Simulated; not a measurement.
Computed results, one entry a study.

**Rock-salt TiC, an end member of the NbC–TiC series (64 atoms): cost and accuracy of settings**

The cell holds 64 atoms: 32 Ti and 32 C. Cell: a = 8.656 Å, b = 8.656 Å, c = 8.656 Å, α = 90.0°, β = 90.0°, γ = 90.0°. It derives from TiC. rock-salt NbC, 2 x 2 x 2 conventional cells, 32 of 32 Nb sites given to Ti at random (x = 1.000), lattice by Vegard's rule (a = 4.328 A); not relaxed, displaced by a Gaussian of 0.02 A.

* method: Kohn-Sham DFT, PBE, PAW (set soft_2), plane waves (and 3 further levels or steps)
* program: unnamed code
* settings of one run: cutoff 420 eV, 2×2×2 k-mesh, Fermi-Dirac occupations, smearing width 0.05 eV, threads 4, repeats 1×1×1, PAW set soft 2
* cost: 5 runs, 5.5 min in all on 4 threads of Arm Neoverse V2, shared host (the runs of this entry)
* notes: At 64 atoms the run with support functions low takes roughly 1.5 times the time of plane waves (whose run also made extra analyses, so the like-for-like ratio is larger), in 9 SCF cycles against 6. Levels near the Fermi energy are neither full nor empty under the smearing, so no gap is quoted. The geometry was built by rule, was displaced at random and isn’t relaxed at this level: its force components are 0.34 eV/Å r.m.s.
* free energy per atom: -1376.1375 eV/atom
* density: 4.906 g/cm³
* pressure: 1.049 GPa
* r.m.s. force component: 0.3436 eV/Å
* wall time of the 5 DFT runs: 5.5 min

No finished run tests a higher cutoff or a denser k-mesh on its own, so convergence there is open, and in a cell without a clear gap sampling can be the largest error. Of the numerical variants, support functions low (0.079 %) and cutoff 350 eV (0.42 %) stay within 1 % of the reference. Among the changes of functional, dispersion, potentials or spin set against this reference, functional LDA moves the forces most, by 17 meV/Å r.m.s. (5.1 %).

[Hosts, paths, dates, database ids (printed as entryN), source tags and the programs' standing remarks are cut or masked in the printed files.]
